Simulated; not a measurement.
# Simulated STM of honeycomb InAs on Ni(111), part 2 of 3

What would an STM show on honeycomb InAs on Ni(111) at several biases?

Plane-wave DFT, PBE-D3(BJ), built-in PAW (the session's first sound run).

So far, work function, upper face (eV): step 2 (relaxing the slab) 3.70; step 3 (images and spectra) 3.69.

## 4. Another functional: hamiltonian.xc = "r2scan"

This step: plane-wave DFT, r2SCAN, built-in PAW; Tersoff-Hamann images, but for the change named below.

The geometry is kept and the functional is r2SCAN; other changes against the main runs: but for the change named below files, cutoff 420 → 500 and no dispersion term, which doesn't act on the electrons.

input.yaml

```yaml
crystal:
  lattice:
    - [4.36, 0.0, 0.0]
    - [-2.18, 3.7758707605, 0.0]
    - [0.0, 0.0, 26.0568188426]
  atoms:
    - { symbol: Ni, position: [0.0, 0.0, 0.3262101967], spin: 0.7 }
    - { symbol: Ni, position: [0.3333333333, 0.6666666667, 0.3262101967], spin: 0.7 }
    - { symbol: Ni, position: [0.6666666667, 0.3333333333, 0.3262101967], spin: 0.7 }
    - { symbol: Ni, position: [0.0, 0.33333333, 0.4042040976], spin: 0.7 }
    - { symbol: Ni, position: [0.33333333, 0.0, 0.4042040976], spin: 0.7 }
    - { symbol: Ni, position: [0.66666667, 0.66666667, 0.4042040976], spin: 0.7 }
    - { symbol: Ni, position: [0.0020696049, 0.6696618322, 0.4801541766], spin: 0.7 }
    - { symbol: Ni, position: [0.3303381678, 0.3324077727, 0.4801541766], spin: 0.7 }
    - { symbol: Ni, position: [0.6675922273, -0.0020696049, 0.4801541766], spin: 0.7 }
    - { symbol: Ni, position: [0.0, 0.0, 0.5578442294], spin: 0.7 }
    - { symbol: Ni, position: [0.3333333333, 0.6666666667, 0.5569834926], spin: 0.7 }
    - { symbol: Ni, position: [0.6666666667, 0.3333333333, 0.5546027816], spin: 0.7 }
    - { symbol: As, position: [0.6666666667, 0.3333333333, 0.6401575186] }
    - { symbol: In, position: [0.3333333333, 0.6666666667, 0.6685638661] }
magnetization:
  spin_polarized: true
kpoints:
  mp_grid: { grid: [18, 18, 1] }
hamiltonian:
  xc: r2scan
scf:
  occupations: { method: fermi_dirac, width: 0.05 }
  convergence: { dr2_threshold: 1.0e-09 }
  n_extra_bands: 28
efield:
  axis: 3
  dipole_correction: true
  ramp_position: 0.97
  ramp_width: 0.06
output:
  band_densities: [{ e_range: [-1.0, 0] }, { e_range: [0, 1.0] }]
  write_potential: true
  write_density: true
  volumetric_format: npy
```

Started as:

```console
$ dft run input.yaml --threads 4 --pin off --max-ram 12288MiB --backend cpu --events-out ev --progress --plain --runs-dir out
```

Run time: 20 min. Hardware: 4 threads of Intel Xeon Platinum 8488C (Sapphire Rapids), shared host; peak memory 9.2 GiB.

This step gave:

- energy at zero smearing: -80616.3510 eV
- total moment: 8.735 μB
- work function, upper face: 3.751 eV
- work function, lower face: 4.754 eV
- dipole along the normal: 0.09132 e·Å
- decay constant at -1 V: 1.109 Å⁻¹
- decay constant at +1 V: 1.014 Å⁻¹
- step between the vacuum levels: -1.004 eV

Tip height over the top atom over a1 and a2. Constant current at the density 3.007e-04 e/Å^3, sample bias -1 V.

Ten even steps from '0' (2.65 Å) to '9' (3.30 Å):
```
0124567777654210
1245778887754210
2457889988754211
3578999998753212
4678999987643223
5789999987532123
6789999876421124
6788988764311134
6778877643100134
5677765431000134
4555543210000123
3444332110001123
2222221111111122
1111122233322211
0001233444433210
0012345666543210
```
Columns: a1 from 0 to 0.938; rows upwards: a2 from 0 to 0.938.

Tip height over the top atom over a1 and a2. Constant current at the density 2.739e-04 e/Å^3, sample bias -1 V, tip polarisation 0.4 along the up spin.

Ten even steps from '0' (2.64 Å) to '9' (3.29 Å):
```
0124567777654210
1245678887654210
2457889988754211
3568999998653212
4678999987643223
5789999987542224
6789999876432234
6788988764321234
6778877643211234
5667665432101234
4555544321001234
3444332211111223
2222222222222222
1111122333332211
0001234444443210
0012345666543210
```
Columns: a1 from 0 to 0.938; rows upwards: a2 from 0 to 0.938.

Tip height over the top atom over a1 and a2. Constant current at the density 6.565e-04 e/Å^3, sample bias +1 V.

Ten even steps from '0' (2.59 Å) to '9' (3.32 Å):
```
0124567777654210
1245778887754210
2457889988754211
3578999998753212
5678999987653223
5789999987542124
6789999876421124
6788988764311134
6778877643100134
5677765431000134
5555554210000124
3444332110001123
2222221111111122
1111122233322211
0001234444443210
0012355666553210
```
Columns: a1 from 0 to 0.938; rows upwards: a2 from 0 to 0.938.

Tip height over the top atom over a1 and a2. Constant current at the density 6.567e-04 e/Å^3, sample bias +1 V, tip polarisation 0.4 along the up spin.

Ten even steps from '_' (2.57 Å) to '@' (3.33 Å):
```
__..--==++**########**++==--..__
..--==**##%%%%%%%%%%##**==--....
::==**##%%@@@@@@@@%%##**==::....
==++##%%@@@@@@@@@@%%##++==::::::
++**%%@@@@@@@@@@@@%%**++--::::--
++##%%@@@@@@@@@@%%##++==::::::==
**##%%@@@@@@@@%%##**==--....--==
**##%%@@@@@@%%##**++--......--++
**##%%%%%%%%##**++--..____..--++
++**######**++==--..______..--==
++++****++++==--..________..--==
==========--::....______....::--
::----::::::::............::::::
........::::::----------::::::..
____....::--====++++====--::....
____..::==++++******++++==::..__
```
Columns: a1 from 0 to 0.938; rows upwards: a2 from 0 to 0.938.

Site moment by atom:

| atom | site moment (μB) |
| --- | --- |
| Ni1 | 0.863 |
| Ni2 | 0.873 |
| Ni3 | 0.894 |
| Ni4 | 0.869 |
| Ni5 | 0.869 |
| Ni6 | 0.869 |
| Ni7 | 0.797 |
| Ni8 | 0.797 |
| Ni9 | 0.797 |
| Ni10 | 0.810 |
| Ni11 | 0.693 |
| Ni12 | 0.473 |
| As13 | -0.005 |
| In14 | -0.018 |

The work function comes to 3.75 eV, +0.06 eV from the first level.

## 5. Another functional: hamiltonian.xc = "lda"

This step: plane-wave DFT, LDA, built-in PAW; Tersoff-Hamann images, but for the change named below.

The geometry is kept and the functional is LDA; other changes against the main runs: but for the change named below files and no dispersion term, which doesn't act on the electrons.

input.yaml, as its differences from that of step 4:

```diff
@@ -25,3 +25,3 @@
 hamiltonian:
-  xc: r2scan
+  xc: lda
 scf:
```

Run time: 7 min. Hardware: 4 threads; peak memory 6.8 GiB.

Numbers from this step:

```
energy at zero smearing        : -79506.6120 eV
total moment                   : 7.054 μB
work function, upper face      : 4.020 eV
work function, lower face      : 5.406 eV
dipole along the normal        : 0.1261 e·Å
decay constant at -1 V         : 1.126 Å⁻¹
decay constant at +1 V         : 1.032 Å⁻¹
step between the vacuum levels : -1.386 eV
```

Tip height over the top atom over a1 and a2. Constant current at the density 3.119e-04 e/Å^3, sample bias -1 V.

Ten even steps from '_' (2.70 Å) to '@' (3.28 Å), each cell a mean:
```
______..::::--==++++******************++++====--::::..______
__....::--====++****################****++++==--::::..______
....::--==++++**####%%%%%%%%%%%%%%####****++==--::::..______
::::--==++**####%%%%%%@@@@@@%%%%%%####****++==--::::........
----==++**####%%%%@@@@@@@@@@@@%%%%%%##**++++==--::........::
--==++**####%%@@@@@@@@@@@@@@@@@@%%####**++==----::......::--
==++**####%%@@@@@@@@@@@@@@@@@@%%%%##****++==--::::....::::--
++****##%%%%@@@@@@@@@@@@@@@@%%%%####**++==--::::....::::--==
++**####%%@@@@@@@@@@@@@@@@%%%%####**++==----::......::----==
++**##%%%%%%@@@@@@@@@@@@%%%%####**++==----::........::--==++
****####%%%%%%@@@@@@%%%%%%##****++==--::::........::::--==++
****####%%%%%%%%%%%%######**++++==--::....______..::::--==++
++****################****++====--::....________..::::--==++
++++****************++++====--::::..____________..::::--====
==++++++++++++++++++====----::....______________....::----==
==================------::::....______________......::::----
------------------::::::........____________........::::::--
::::::::::::::::::::..................................::::::
......................::::::::::::::::::::::::::............
__________........::::::--------------------::::::........__
__________....::::------==================----::::......____
________....::----====++++++++++++++++++====----::::..______
```
Columns: a1 from 0 to 0.967; rows upwards: a2 from 0 to 0.967.

Tip height over the top atom over a1 and a2. Constant current at the density 2.976e-04 e/Å^3, sample bias -1 V, tip polarisation 0.4 along the up spin.

Ten even steps from '0' (2.70 Å) to '9' (3.27 Å), each cell a mean:
```
000122345566667766655443221000
011234456677777777665543221000
112345567788888887765543221000
223456778889998887766543211111
334567788999999888765543211112
345677889999999887765433211123
456778999999999887665432212233
566788999999998877654332222234
567789999999988776543322122344
667888999999887765433211122345
667788899988877654332111122345
667788888877765543221111123345
566777777776654432111001123345
556666666655443321100001122344
455555555544332211000001122334
444444444333221110000011122333
333333333222211111111111122223
222222222222111111111111122222
111111111122222222222222211111
000001112223333333333322211110
000001122334444444444332211100
000011233445555555554433211000
```
Columns: a1 from 0 to 0.967; rows upwards: a2 from 0 to 0.967.

Tip height over the top atom over a1 and a2. Constant current at the density 6.189e-04 e/Å^3, sample bias +1 V.

Ten even steps from '0' (2.60 Å) to '9' (3.32 Å), each cell a mean:
```
001123345566677776665543321000
011234556677777777766543321000
122345667788888887766543321100
234556778889999888776543221111
345567788999999988766543221112
455678899999999988765543221223
456788999999999887765432222234
567788999999999887654432222234
667889999999998876554322122345
677889999999887765543221122345
677888999988877655432111123345
667788888887766543321111123445
667777777776655432211001123445
566677776665543321100001123345
555566655544332211000001122344
444555444433222110000011122334
333333333322211111111111122233
222222222222222222222222222222
111111111222222222222222221111
000011112223333444433332221110
000001122334445555544433221100
000012233455556666555443221000
```
Columns: a1 from 0 to 0.967; rows upwards: a2 from 0 to 0.967.

Tip height over the top atom over a1 and a2. Constant current at the density 6.317e-04 e/Å^3, sample bias +1 V, tip polarisation 0.4 along the up spin.

Values in Å, 12 rows by 16 columns, each cell a mean:
```
2.64 2.72 2.82 2.93 3.01 3.08 3.13 3.15 3.14 3.11 3.06 2.98 2.88 2.77 2.68 2.62
2.74 2.86 2.97 3.07 3.15 3.20 3.23 3.23 3.21 3.17 3.09 3.00 2.89 2.77 2.69 2.67
2.88 3.00 3.10 3.19 3.25 3.29 3.30 3.29 3.25 3.18 3.09 2.98 2.87 2.76 2.72 2.77
2.98 3.09 3.19 3.26 3.30 3.32 3.32 3.29 3.23 3.15 3.05 2.93 2.82 2.75 2.77 2.86
3.05 3.15 3.23 3.28 3.31 3.31 3.29 3.25 3.17 3.08 2.96 2.85 2.76 2.75 2.82 2.93
3.08 3.17 3.23 3.27 3.28 3.27 3.23 3.17 3.08 2.97 2.85 2.75 2.71 2.76 2.86 2.97
3.07 3.14 3.18 3.20 3.20 3.17 3.11 3.03 2.93 2.82 2.72 2.67 2.68 2.76 2.87 2.98
3.02 3.07 3.09 3.10 3.08 3.03 2.97 2.89 2.79 2.70 2.64 2.63 2.67 2.76 2.85 2.94
2.92 2.95 2.96 2.95 2.92 2.87 2.81 2.75 2.69 2.65 2.64 2.65 2.69 2.75 2.81 2.87
2.80 2.81 2.81 2.80 2.78 2.76 2.75 2.74 2.73 2.73 2.73 2.73 2.73 2.75 2.76 2.78
2.67 2.67 2.69 2.71 2.75 2.79 2.83 2.86 2.87 2.88 2.86 2.83 2.79 2.75 2.71 2.69
2.61 2.63 2.69 2.77 2.85 2.92 2.97 3.01 3.02 3.00 2.97 2.92 2.85 2.76 2.69 2.63
```
Columns: a1 from 0 to 0.967; rows upwards: a2 from 0 to 0.967.

Site moment by atom:

| atom | site moment (μB) |
| --- | --- |
| Ni1 | 0.665 |
| Ni2 | 0.682 |
| Ni3 | 0.707 |
| Ni4 | 0.694 |
| Ni5 | 0.694 |
| Ni6 | 0.694 |
| Ni7 | 0.642 |
| Ni8 | 0.642 |
| Ni9 | 0.642 |
| Ni10 | 0.590 |
| Ni11 | 0.494 |
| Ni12 | 0.321 |
| As13 | -0.004 |
| In14 | -0.013 |

The work function comes to 4.02 eV, +0.33 eV from the first level.

## 6. Varying the input

This step: plane-wave DFT, PBE-D3(BJ), built-in PAW; Tersoff-Hamann images.

A run with a changed input: it repeats the earlier run that gave the images with kpoints.mp_grid.grid from [18, 18, 1] to [4, 4, 1]; its output block differs too.

input.yaml, as its differences from that of step 5:

```diff
@@ -23,5 +23,6 @@
 kpoints:
-  mp_grid: { grid: [18, 18, 1] }
+  mp_grid: { grid: [4, 4, 1] }
 hamiltonian:
-  xc: lda
+  xc: pbe
+  dispersion: d3bj
 scf:
```

Wall time 32 s (4 threads); peak memory 1.8 GiB; 1.9 min of CPU time.

| quantity | this run | earlier run | difference |
| --- | --- | --- | --- |
| work function, upper face (eV) | 3.762 | 3.693 | 0.069 |
| work function, lower face (eV) | 5.009 | 5.005 | 0.0040 |
| dipole along the normal (e·Å) | 0.1134 | 0.1194 | -0.0059 |
| total moment (μB) | 8.158 | 7.300 | 0.86 |
| decay constant at -1 V (Å⁻¹) | 1.069 | 1.065 | 0.0045 |
| corrugation at -1 V, setpoint from 3 Å (Å) | 0.6254 | 0.6216 | 0.0038 |
| corrugation at -1 V, setpoint from 3 Å, polarised tip (Å) | 0.6150 | 0.6063 | 0.0087 |
| decay constant at +1 V (Å⁻¹) | 0.9670 | 0.9720 | -0.0050 |
| corrugation at +1 V, setpoint from 3 Å (Å) | 0.8117 | 0.7967 | 0.015 |

What moves beyond 0.01 in its unit (for the dipole 0.5 % and 5e-5 e·Å, for corrugations under 0.1 Å a tenth of their size): total moment (+0.858 μB), dipole along the normal (-0.00593 e·Å), work function, upper face (+0.0692 eV) and corrugation at +1 V, setpoint from 3 Å (+0.015 Å).

The change shows in the results, which are not taken further.

## 7. The same run with other settings: hamiltonian.xc = "revpbe" and basis.ecutrho_ratio = 9

This step: plane-wave DFT, PBE-D3(BJ), built-in PAW; Tersoff-Hamann images, but for the change named below.

Another changed input: it repeats the earlier run that gave the images with hamiltonian.xc from pbe to revpbe and basis.ecutrho_ratio to 9; its output block differs too.

input.yaml, as its differences from that of step 6:

```diff
@@ -23,5 +23,5 @@
 kpoints:
-  mp_grid: { grid: [4, 4, 1] }
+  mp_grid: { grid: [18, 18, 1] }
 hamiltonian:
-  xc: pbe
+  xc: revpbe
   dispersion: d3bj
@@ -41 +41,3 @@
   volumetric_format: npy
+basis:
+  ecutrho_ratio: 9
```

Wall time 6.1 min (4 threads); peak memory 7.3 GiB.

Numbers from this step:

```yaml
energy_at_zero_smearing: -80590.7028 eV
total_moment: 7.346 μB
work_function_upper_face: 3.560 eV
work_function_lower_face: 4.848 eV
dipole_along_the_normal: 0.1172 e·Å
decay_constant_at_minus_1_v: 1.029 Å⁻¹
decay_constant_at_plus_1_v: 0.9309 Å⁻¹
step_between_the_vacuum_levels: -1.288 eV
```

[end of part 2 of 3]

[Logs are printed without paths, hosts, clocks, repeated set-up lines and the standing remarks that a program may print on its own settings, such as how far it seeks lower states.]

[Hosts, paths, dates, database ids (printed as entryN), source tags and the programs' standing remarks are cut or masked in the printed files.]
